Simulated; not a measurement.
**(AlN)1(SiC)3 [0001] superlattice, started as wurtzite: relaxing the cell for a phonon run**

Symmetry: P3m1, No. 156, trigonal system. Conventional cell: a = 3.106 Å, b = 3.106 Å, c = 10.072 Å, α = 90.00°, β = 90.00°, γ = 120.00°. Al has 3 C at 1.87 Å and 1 N at 2.11 Å nearest. Nearest to C lie 4 Si at 1.84 to 1.92 Å. Nearest to C lie 4 Si at 1.85 to 1.92 Å. Nearest to C lie 1 Si at 1.82 Å and 3 Al at 1.87 Å. Nearest to N lie 3 Si at 1.88 Å and 1 Al at 2.11 Å. Nearest to Si lie 1 C at 1.84 Å and 3 N at 1.88 Å. Farther neighbours and most contacts between anions are not listed.

| Quantity | Value |
| --- | --- |
| method | DFT PBEsol, scalar-relativistic, plane waves, PAW |
| program | unnamed code |
| settings of one run | cutoff 420 eV, 15×15×4 k-mesh, Methfessel-Paxton occupations, smearing width 0.2 eV |
| cost | 4 runs, 11 s in all on 8 threads of AMD EPYC 9R45, shared host (the runs of this entry) |
| notes | The structure was built from a prototype and need not be the compound’s stable phase. The starting cell was built on a prototype and not taken from a measurement, so the phase need not exist. |
| space group after relaxation (within 0.01 Å) | P3m1 |
| lattice constant a | 3.106 Å |
| lattice constant b | 3.106 Å |
| lattice constant c | 10.072 Å |
| volume per atom | 10.5 Å³ |

The largest force component left is 0.69 meV/Å and the pressure is 0.000 GPa, within the tolerances set. The cell now holds 10.52 Å³/atom. The relaxation keeps the symmetry of its start, so it says nothing on stability against lower symmetry.

[Hosts, paths, dates, database ids (printed as entryN), source tags and the programs' standing remarks are cut or masked in the printed files.]
